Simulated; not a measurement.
# 3-layer 1T-MgBr2 (AA) in a perpendicular field, part 2 of 2

Aim: how the 3-layer 1T-MgBr2 (AA) screens a field along its normal, and what the field does to its bands. A positive field points along +c.

Plane-wave DFT, PBE-D3(BJ), built-in PAW.

So far, gap on the k-mesh (eV): step 2 (relaxing the slab) 4.62.

## (3) Atoms held, field 0, start network

A sawtooth potential applies the field, turning back in the middle of the vacuum. With the dipole correction the typed value is the field outside the slab. The induced dipole is small, so the SCF threshold is tight.

The cell differs from the one that the last finished run ended in (c 58.629 → 33.613 Å).

input.yaml

```yaml
crystal:
  lattice:
    - [3.8206644801, 0.0, 0.0]
    - [-1.9103322401, 3.3087924991, 0.0]
    - [0.0, 0.0, 33.6134188643]
  atoms:
    - { symbol: Br, position: [0.6666666667, 0.3333333333, 0.2677502112] }
    - { symbol: Mg, position: [0.0, 0.0, 0.3128796529] }
    - { symbol: Br, position: [0.3333333333, 0.6666666667, 0.3578797465] }
    - { symbol: Br, position: [0.6666666667, 0.3333333333, 0.4550308603] }
    - { symbol: Mg, position: [0.0, 0.0, 0.5] }
    - { symbol: Br, position: [0.3333333333, 0.6666666667, 0.5449691397] }
    - { symbol: Br, position: [0.6666666667, 0.3333333333, 0.6421202535] }
    - { symbol: Mg, position: [0.0, 0.0, 0.6871203471] }
    - { symbol: Br, position: [0.3333333333, 0.6666666667, 0.7322497888] }
kpoints:
  mp_grid: { grid: [12, 12, 1] }
  band_path:
    path: [[0, 0, 0], [0.5, 0, 0], [0.33333333, 0.33333333, 0], [0, 0, 0]]
    npoints: 16
hamiltonian:
  xc: pbe
  dispersion: d3bj
scf:
  occupations: { method: fermi_dirac, width: 0.02585 }
  convergence: { dr2_threshold: 1.0e-10 }
efield:
  axis: 3
  dipole_correction: true
  ramp_position: 0.97
  ramp_width: 0.06
  amplitude: 0
output:
  dos: { projected: true, e_range: [-6, 5] }
  write_potential: true
  write_density: true
  volumetric_format: npy
  elf: true
```

Launch:

```bash
$ dft run input.yaml --threads 4 --pin off --max-ram 8192MiB --backend cpu --events-out ev --progress --plain --runs-dir out
```

Numbers of over 12 decimals in the logs are rounded to 6 here.

The program printed:

```text
[...]
Crystal: 9 atoms, lattice volume = 424.934 Å³
Basis set: ecut = 420 eV, 8309 PW (Γ)
Bands: 45, of which v1, the nominal top of the filled ones, is band 36 counted from 1 (35 counted from 0)
Symmetry: 6 space group operations
k-points: 19 of 144 (time reversal used)
[...]
SCF iter   1: F=—  HF=-22486.110547 eV  |F-HF|=—  |Δ(HF+E_count)|=         —  Δρ=4.74e-4  dr2=2.37e-3  ethr=1.77e-3  p=0.000 e·Å  D=4.51e-14 V/Å  ΔV_dip=-0.00 eV  dr2_dipole=8.26e-8  V_vac-E_F(+/−)=4.98/4.98 eV  ⟨swp⟩=13.1  Hψ=5204  notcnv=0  defer=8
efield: sawtooth ramp at fractional position 0.9700 (set: `efield.ramp_position`, or a place that a band, a saddle search or an elastic batch's reference lends), width 0.0600; the density the first Hamiltonian is built on has a dipole p = 0.000 e·Å; the dipole correction subtracts the counter field D = 4.51e-14 V/Å, which shifts the + side's vacuum level by -0.00 eV against the − side's; the planar-averaged density in the ramp window peaks in size at 2.7e-6 e/Å³
[...]
SCF iter   2: F=—  HF=-22486.115045 eV  |F-HF|=—  |Δ(HF+E_count)|=   4.50e-3  Δρ=3.58e-4  dr2=1.18e-3  ethr=3.29e-6  p=-0.000 e·Å  D=-6.08e-5 V/Å  ΔV_dip=0.00 eV  dr2_dipole=8.73e-8  V_vac-E_F(+/−)=5.00/5.00 eV  ⟨swp⟩=3.3  Hψ=2133  notcnv=0  defer=55
[...]
SCF iter   9: F=-22486.114940 eV  HF=-22486.114940 eV  |F-HF|=7.64e-11  |Δ(HF+E_count)|=   1.74e-9  Δρ=1.12e-7  dr2=5.96e-11  ethr=1.00e-12  p=-0.000 e·Å  D=-2.21e-7 V/Å  ΔV_dip=0.00 eV  dr2_dipole=1.13e-12  V_vac-E_F(+/−)=4.98/4.98 eV  ⟨swp⟩=13.3  Hψ=4156  notcnv=0
SCF 1 converged in 9 iterations: F = -22486.114940 eV  dr2 = 5.96e-11
[...]
NSCF: frozen V_eff on 49 k-points
efield: sawtooth ramp at fractional position 0.9700 (kept from the solve that this one continues, or follows in the run), width 0.0600; the density the first Hamiltonian is built on has a dipole p = -0.000 e·Å; the dipole correction subtracts the counter field D = -2.21e-7 V/Å, which shifts the + side's vacuum level by +0.00 eV against the − side's; the planar-averaged density in the ramp window peaks in size at 1.1e-6 e/Å³
WARN: The output density's exchange-correlation potential varies sharply where the density is thin. Do not read a vacuum level from v_tot or v_xc, or from such a field of the output density. On a cell that repeats whose density bears no net charge and no dipole along the vacuum's axis use v_es (v_loc + v_h of the components); under efield.dipole_correction with no amplitude use v_es + v_field, which holds any externa [...]
SCF converged after 9 iterations
Free energy (F): -22486.114940 eV
[...]
Internal energy: -22486.114940 eV  (E = F + TS)
E sigma→0 (E₀):  -22486.114940 eV
Fermi energy:    0.598370 eV
Dipole field:    D = 0.000001 V/Å  (p = 0.000002 e·Å, saw-weighted, corrected)
Work function:   Φ+ = 4.9774 eV   Φ− = 4.9773 eV
Levels:          The Fermi level and band energies are counted from a zero that moves with the ramp; work functions are not
[...]
--- Band table (eV; the first three rows and the last of 19) ---
  k-point 0: bands = [... 32 lower, -1.7650, -1.7650, -1.7458, -1.7458, 2.8728, 3.2163, 3.6877, 4.3348, ... 5 higher]
  k-point 1: bands = [... 32 lower, -1.8334, -1.7866, -1.7624, -1.7580, 3.1813, 3.4811, 3.9110, 4.6230, ... 5 higher]
  k-point 2: bands = [... 32 lower, -1.9162, -1.8583, -1.8236, -1.8029, 3.8471, 4.0316, 4.3135, 5.1289, ... 5 higher]
  k-point 18: bands = [... 32 lower, -2.4277, -2.4277, -2.2335, -2.2335, 4.3204, 4.6030, 4.9018, 5.9474, ... 5 higher]
```

Elapsed: 41 s, on 4 threads of Intel Xeon at 2.50GHz (Skylake/Cascade Lake), shared host; peak memory 1.2 GiB; 2.5 min of CPU time.

In the SCF lines HF is the Harris–Foulkes energy and dr2 the Hartree energy of the density residual, in eV; the loop may stop once dr2 is under the threshold and the program's other checks hold. Hψ counts applications of the Hamiltonian.

Numbers from this step:

```yaml
dipole_along_the_normal: 1.79e-6 e·Å
gap_along_the_path: 4.619 eV
smallest_direct_gap_along_the_path: 4.619 eV
ionisation_energy_upper_face: 7.322 eV
electron_affinity_upper_face: 2.703 eV
gap_the_smaller_of_path_and_mesh: 4.619 eV
```

The electron's electrostatic potential energy less the Fermi level oscillates, so the rows of the table below give means over windows of 3.14 Å about each position, cut where the curve ends. Its maxima inside the range that stand out by 2 % of the span (Å: eV): 10.5: -5.57, 13.6: 1.54, 16.9: -5.61, 20.0: 1.54, 23.2: -5.57. Its minima: 9.7: -6.40, 11.2: -6.41, 16.0: -6.43, 17.6: -6.43, 22.4: -6.41, 23.9: -6.40.

Running mean over a fixed 2.5 Å (it still follows the layers) of the planar mean; the ramp of the sawtooth is left out. Table of electron's electrostatic potential energy less the Fermi level by z; means over each step:

z (Å), electron's electrostatic potential energy less the Fermi level (eV) and a bar from the least value:
```
     4.86       4.97 ##############################
     8.00       0.02 ###############
    11.14      -5.20 
    14.28      -1.42 ###########
    17.42      -5.23 
    20.56      -1.41 ###########
    23.70      -5.21 
    26.84       3.47 ##########################
    29.98       4.98 ##############################
```

The density of states has structure finer than the step of the table below, so its rows give means over 0.25 eV, whole bins alone (the curve runs from -6 to 4.26 eV). Peaks (eV: height): -5.370: 17.0, -5.260: 16.0, -5.150: 17.9, -4.730: 15.0, -3.380: 14.9, -2.970: 24.4, -2.770: 29.9.

The density of states by energy, zero at the Fermi level of the run, which the smearing sets inside the gap; means over each step:

energy (eV), density of states (states/eV a cell) and a bar:
```
    -5.75        2.1 ###
    -5.50        8.9 ############
    -5.25       12.4 #################
    -5.00        9.2 ############
    -4.75        6.8 #########
    -4.50        4.3 ######
    -4.25        5.0 #######
    -4.00        8.8 ############
    -3.75       10.9 ###############
    -3.50       13.0 #################
    -3.25       11.3 ###############
    -3.00       17.5 #######################
    -2.75       22.3 ##############################
    -2.50        9.4 #############
    -2.25        0.9 #
    -2.00        0.0 
    -1.75        0.0 
    -1.50        0.0 
    -1.25        0.0 
    -1.00        0.0 
    -0.75        0.0 
    -0.50        0.0 
    -0.25        0.0 
     0.00        0.0 
     0.25        0.0 
     0.50        0.0 
     0.75        0.0 
     1.00        0.0 
     1.25        0.0 
     1.50        0.0 
     1.75        0.0 
     2.00        0.0 
     2.25        0.0 
     2.50        0.2 
     2.75        0.4 
     3.00        0.6 #
     3.25        3.3 ####
     3.50        4.8 ######
     3.75        8.0 ###########
     4.00        6.6 #########
```

Projected DOS per atom over height of the atomic layer and energy from the Fermi level. Layers: Br Mg Br Br Mg Br Br Mg Br from below.

Ten even steps from '_' (0.00 states/eV) to '@' (3.38 states/eV), each cell a mean:
```
__::____::____::__
__::____--____::__
__________________
__________________
__________________
__________________
__________________
__________________
__________________
__________________
__________________
__________________
__________________
__________________
==__++++__++++__==
@@__@@%%__%%@@__@@
**__++++__++++__**
==__====__====__==
::__::::__::::__::
--__----__----__--
==..====..====..==
______..__..______
```
Columns: height of the atomic layer (Å) from 9 to 24.6 (not evenly spaced); rows upwards: energy from the Fermi level (eV) from -5.96 to 4.21.

Electronic bands along the path, in eV, zero at the Fermi level of the run, which the smearing sets inside the gap:

```tsv
point	band 33	band 34	band 35	band 36	band 37	band 38	band 39	band 40
Γ	-2.36	-2.36	-2.34	-2.34	2.27	2.62	3.09	3.74
halfway	-2.64	-2.57	-2.52	-2.51	3.63	3.77	3.89	4.39
M	-2.95	-2.88	-2.79	-2.73	3.06	3.09	3.17	4.25
halfway	-2.99	-2.99	-2.85	-2.80	3.64	3.67	3.72	4.93
K	-3.03	-3.03	-2.83	-2.83	3.72	4.00	4.30	5.35
halfway	-2.89	-2.76	-2.62	-2.53	4.06	4.10	4.15	4.99
Γ	-2.36	-2.36	-2.34	-2.34	2.27	2.62	3.09	3.74
```

ELF in the ca plane at fractional y = 0.000, with atoms of Mg within 0.2 Å of it. It is the smooth field of the valence electrons, not physical close to the nuclei.

Values, 6 rows by 16 columns, each cell a mean:
```
0.00 0.00 0.00 0.00 0.00 0.00 0.04 0.11 0.23 0.21 0.11 0.03 0.02 0.10 0.17 0.28
0.00 0.00 0.00 0.00 0.00 0.04 0.31 0.56 0.21 0.25 0.56 0.20 0.13 0.53 0.34 0.14
0.00 0.00 0.00 0.00 0.01 0.13 0.60 0.78 0.38 0.43 0.78 0.39 0.27 0.77 0.54 0.28
0.00 0.00 0.00 0.00 0.00 0.11 0.55 0.75 0.37 0.41 0.75 0.36 0.24 0.74 0.52 0.27
0.00 0.00 0.00 0.00 0.00 0.02 0.20 0.41 0.16 0.18 0.41 0.13 0.08 0.39 0.23 0.13
0.00 0.00 0.00 0.00 0.00 0.00 0.02 0.06 0.26 0.24 0.06 0.01 0.01 0.06 0.19 0.30
```
Columns run along c (16.0 Å, from fractional 0.05 to 0.53 of the cell), rows up along a (3.8 Å). Atoms in or near the plane, at fractional coordinates: Mg at (0.31, 0.00), Mg at (0.50, 0.00).

Valence density in the ca plane at fractional y = 0.000, with atoms of Mg within 0.2 Å of it. It is the smooth field of the valence electrons, not physical close to the nuclei.

Ten steps, logarithmic in the rise over the least value, from '0' (0 e/Å³) to '9' (25 e/Å³), each cell a mean:
```
00000000000000000000001687200000000000015883
00000000000000000000000232100000000000001331
00000000000000000000110000011000000001110000
00000000000000000001111000111110000011110001
00000000000000000011211000112110000112110001
00000000000000000011111000111110000011110001
00000000000000000001111000111100000011110000
00000000000000000000000011000000000000000110
00000000000000000000001465100000000000003662
00000000000000000000002798300000000000016994
```
Columns run along c (16.0 Å, from fractional 0.05 to 0.53 of the cell), rows up along a (3.8 Å). Atoms in or near the plane, at fractional coordinates: Mg at (0.31, 0.00), Mg at (0.50, 0.00).

Electrostatic potential energy in the ca plane at fractional y = 0.000, with atoms of Mg within 0.2 Å of it. With pseudopotentials it is smooth inside the atoms' cores, unlike the true potential.

Ten even steps from '0' (-40 eV) to '9' (6 eV), each cell a mean:
```
99999999999999999999985000479999999999861003
99999999999999999999987534789999999999875346
99999999999999999999998877889999999999988778
99999999999999999999889989988899999998899899
99999999999999999998889999988899999988899999
99999999999999999998889999988899999988899999
99999999999999999999998888889999999999988888
99999999999999999999988766789999999999987667
99999999999999999999986201589999999999873015
99999999999999999999985000378999999999860002
```
Columns run along c (16.0 Å, from fractional 0.05 to 0.53 of the cell; values clipped at the 3rd and 97th percentile), rows up along a (3.8 Å). Atoms in or near the plane, at fractional coordinates: Mg at (0.31, 0.00), Mg at (0.50, 0.00).

The gap is 4.62 eV, with the valence edge 7.32 eV and the conduction edge 2.70 eV under the upper vacuum level.

## (4) Atoms held, field 0.1 V/Å

Edit input.yaml of step 3 so:

```diff
@@ -29,7 +29,6 @@
   dipole_correction: true
-  ramp_position: 0.97
-  ramp_width: 0.06
-  amplitude: 0
+  ramp_position: 0.9673
+  ramp_width: 0.0655
+  amplitude: 0.1
 output:
-  dos: { projected: true, e_range: [-6, 5] }
   write_potential: true
@@ -37,2 +36 @@
   volumetric_format: npy
-  elf: true
```

The program printed:

```text
[...]
Crystal: 9 atoms, lattice volume = 424.934 Å³
Basis set: ecut = 420 eV, 8309 PW (Γ)
Bands: 45, of which v1, the nominal top of the filled ones, is band 36 counted from 1 (35 counted from 0)
Symmetry: 6 space group operations
k-points: 19 of 144 (time reversal used)
[...]
k-point 0: bands = [... 32 lower, -1.7789, -1.7680, -1.5618, -1.5618, 2.8073, 3.2369, 3.7186, 4.1670, ... 5 higher]
  k-point 1: bands = [... 32 lower, -1.8309, -1.8013, -1.6893, -1.5837, 3.1071, 3.5058, 3.9472, 4.4501, ... 5 higher]
  k-point 2: bands = [... 32 lower, -2.0306, -1.8736, -1.7461, -1.6551, 3.7431, 4.0644, 4.3715, 4.9027, ... 5 higher]
  k-point 18: bands = [... 32 lower, -2.4529, -2.4170, -2.1721, -2.1307, 4.2603, 4.6012, 4.9613, 5.8755, ... 5 higher]
[key lines of the parts left out:]
SCF converged after 11 iterations
Free energy (F): -22486.119498 eV
Fermi energy:    0.643244 eV
Dipole field:    D = 0.038814 V/Å  (p = 0.091148 e·Å, saw-weighted, corrected)
```

Wall time 46 s (4 threads); peak memory 1 GiB.

The dipole is 0.0911 e·Å, and the gap 4.369 eV.

## (5) Single point, field -0.1 V/Å

Edit input.yaml of step 4 so:

```diff
@@ -31,3 +31,3 @@
   ramp_width: 0.0655
-  amplitude: 0.1
+  amplitude: -0.1
 output:
```

The program printed:

```text
[...]
Crystal: 9 atoms, lattice volume = 424.934 Å³
Basis set: ecut = 420 eV, 8309 PW (Γ)
Bands: 45, of which v1, the nominal top of the filled ones, is band 36 counted from 1 (35 counted from 0)
Symmetry: 6 space group operations
k-points: 19 of 144 (time reversal used)
[...]
k-point 0: bands = [... 32 lower, -1.7786, -1.7678, -1.5616, -1.5616, 2.8075, 3.2371, 3.7188, 4.1672, ... 5 higher]
  k-point 1: bands = [... 32 lower, -1.8306, -1.8011, -1.6891, -1.5835, 3.1073, 3.5060, 3.9474, 4.4503, ... 5 higher]
  k-point 2: bands = [... 32 lower, -2.0304, -1.8734, -1.7459, -1.6549, 3.7433, 4.0646, 4.3717, 4.9029, ... 5 higher]
  k-point 18: bands = [... 32 lower, -2.4527, -2.4168, -2.1719, -2.1305, 4.2605, 4.6014, 4.9615, 5.8757, ... 5 higher]
[key lines of the parts left out:]
SCF converged after 11 iterations
Free energy (F): -22486.119498 eV
Fermi energy:    0.643449 eV
Dipole field:    D = -0.038814 V/Å  (p = -0.091148 e·Å, saw-weighted, corrected)
```

Elapsed: 46 s, on 4 threads; peak memory 1 GiB; 2.6 min of CPU time.

The dipole is -0.0911 e·Å, and the gap 4.369 eV.

## (6) Single point, field 0.2 V/Å

Edit input.yaml of step 5 so:

```diff
@@ -31,3 +31,3 @@
   ramp_width: 0.0655
-  amplitude: -0.1
+  amplitude: 0.2
 output:
```

The program printed:

```text
[...]
Crystal: 9 atoms, lattice volume = 424.934 Å³
Basis set: ecut = 420 eV, 8309 PW (Γ)
Bands: 45, of which v1, the nominal top of the filled ones, is band 36 counted from 1 (35 counted from 0)
Symmetry: 6 space group operations
k-points: 19 of 144 (time reversal used)
[...]
k-point 0: bands = [... 32 lower, -1.6992, -1.6655, -1.3551, -1.3551, 2.6572, 3.2601, 3.7894, 3.9993, ... 5 higher]
  k-point 1: bands = [... 32 lower, -1.7536, -1.6665, -1.5301, -1.3788, 2.9448, 3.5293, 4.0323, 4.2578, ... 5 higher]
  k-point 2: bands = [... 32 lower, -1.9591, -1.8560, -1.6149, -1.4533, 3.5502, 4.0765, 4.4869, 4.5735, ... 5 higher]
  k-point 18: bands = [... 32 lower, -2.4754, -2.4018, -2.0293, -1.9510, 4.1215, 4.5980, 5.0970, 5.7373, ... 5 higher]
[key lines of the parts left out:]
SCF converged after 11 iterations
Free energy (F): -22486.133170 eV
Fermi energy:    0.670811 eV
Dipole field:    D = 0.077635 V/Å  (p = 0.182313 e·Å, saw-weighted, corrected)
```

It took 44 s on 4 threads; peak memory 1 GiB; 2.7 min of CPU time.

The dipole is 0.182 e·Å, and the gap 4.012 eV.

## (7) Atoms held, field 0.3 V/Å

Edit input.yaml of step 6 so:

```diff
@@ -29,5 +29,5 @@
   dipole_correction: true
-  ramp_position: 0.9673
-  ramp_width: 0.0655
-  amplitude: 0.2
+  ramp_position: 0.9651
+  ramp_width: 0.0697
+  amplitude: 0.3
 output:
```

The program printed:

```text
[...]
Crystal: 9 atoms, lattice volume = 424.934 Å³
Basis set: ecut = 420 eV, 8309 PW (Γ)
Bands: 45, of which v1, the nominal top of the filled ones, is band 36 counted from 1 (35 counted from 0)
Symmetry: 6 space group operations
k-points: 19 of 144 (time reversal used)
[...]
k-point 0: bands = [... 32 lower, -1.5267, -1.5243, -1.1435, -1.1435, 2.4683, 3.2521, 3.6694, 3.8026, ... 5 higher]
  k-point 1: bands = [... 32 lower, -1.5896, -1.4964, -1.3366, -1.1690, 2.7444, 3.5103, 3.7979, 4.0749, ... 5 higher]
  k-point 2: bands = [... 32 lower, -1.8343, -1.7420, -1.4519, -1.2465, 3.3223, 3.9835, 4.1398, 4.6063, ... 5 higher]
  k-point 18: bands = [... 32 lower, -2.4927, -2.3815, -1.8645, -1.7505, 3.9515, 4.5946, 5.2621, 5.5658, ... 5 higher]
[key lines of the parts left out:]
SCF converged after 11 iterations
Free energy (F): -22486.155961 eV
Fermi energy:    0.681579 eV
Dipole field:    D = 0.116475 V/Å  (p = 0.273521 e·Å, saw-weighted, corrected)
```

It took 45 s on 4 threads; peak memory 1 GiB.

The dipole is 0.274 e·Å, and the gap 3.612 eV.

## (8) Response, atoms held

This step: plane-wave DFT, PBE-D3(BJ), built-in PAW; response to a field along the normal, atoms held.

The dipoles give the slope, and the difference of two potentials shows where the field is screened.

Numbers from this step:

```
equivalent conductor thickness p/(ε₀AE) : 13.05 Å
distance between the outer atoms        : 15.61 Å
```

Dipole of the cell against applied field:

```tsv
applied field (V/Å)	dipole of the cell (e·Å)
-0.100	-0.0911
0.000	1.8e-6
0.100	0.0911
0.200	0.182
0.300	0.274
```

Local field over the applied field, running mean. From the potentials at -0.1 and 0.1 V/Å; running mean over 2.8 Å. Table of local field over applied field by z:

```tsv
z (Å)	local field over applied field
5	0.997
6	0.971
7	0.817
8	0.518
9	0.284
10	0.225
11	0.225
12	0.277
13	0.414
14	0.442
15	0.316
16	0.234
17	0.220
18	0.253
19	0.374
20	0.451
21	0.359
22	0.247
23	0.219
24	0.236
25	0.351
26	0.639
27	0.901
28	0.988
29	0.999
```

The induced electron density oscillates, so the rows of the table below give means over windows of 2.99 Å about each position, cut where the curve ends. Its maxima inside the range that stand out by 2 % of the span (Å: e/Å³ per V/Å): 8.1: 0.00366, 11.1: 0.00228, 14.3: 0.00320, 17.3: 0.00225, 20.8: 0.00322, 23.6: 0.00228. Its minima: 10.0: -0.00228, 12.8: -0.00322, 16.3: -0.00225, 19.3: -0.00320, 22.6: -0.00228, 25.5: -0.00366.

Electrons, planar mean, per unit field. The induced electron density by z; means over each step:

z (Å), induced electron density (e/Å³ per V/Å) and a bar from the least value:
```
     5.53    0.00015 ##################
     8.52    0.00120 ##############################
    11.51   -0.00040 ############
    14.50    0.00061 #######################
    17.49   -0.00029 #############
    20.48    0.00038 #####################
    23.47   -0.00015 ###############
    26.46   -0.00150
```

The smaller of the gaps on the path and on the k-mesh, counted as 0 under 0.03 eV; in a wide-gap layer a fall can come from a state in the tilted vacuum. The gap by applied field:

```tsv
applied field (V/Å)	gap (eV)
-0.100	4.37
0.000	4.62
0.100	4.37
0.200	4.01
0.300	3.61
```

By hand: between -0.1 and 0.1 V/Å the dipole changes by 0.1823 e·Å, a slope of 0.9115 e·Å²/V. A perfect conductor of thickness t has p = ε₀AEt, so t = 180.95 × 0.9115 / 12.642 = 13.05 Å (e/ε₀ = 180.95 V·Å, A in Å²).

The induced dipole is that of a conductor 13.05 Å thick.

## (9) Results

| Item | Value |
| --- | --- |
| gap without field | 4.62 eV |
| ionisation energy, upper face | 7.32 eV |
| electron affinity, upper face | 2.70 eV |
| equivalent conductor thickness, atoms held | 13.0 Å |

The induced dipole equals that of a perfect conductor 13.05 Å thick, while the outer atoms lie 15.61 Å apart; an out-of-plane ε follows only once a thickness t is chosen, by 1 − 1/ε = 13.05 Å / t. The gap goes from 4.62 eV to 3.61 eV at 0.3 V/Å. In a field the lowest empty level of a wide-gap layer can be a state in the vacuum, whose place depends on the cell. With the field reversed the gap is 4.37 eV at -0.1 V/Å. Semilocal functionals give gaps that are too small, and excitons are not included. Spin-orbit coupling is left out.

[Logs are printed without paths, hosts, clocks, repeated set-up lines and the standing remarks that a program may print on its own settings, such as how far it seeks lower states.]

[Hosts, paths, dates, database ids (printed as entryN), source tags and the programs' standing remarks are cut or masked in the printed files.]

[Maps of the electrostatic potential energy from the program leave out the sawtooth potential of an applied field or a dipole correction, so their vacuum need not be flat; planar profiles and work functions include it.]
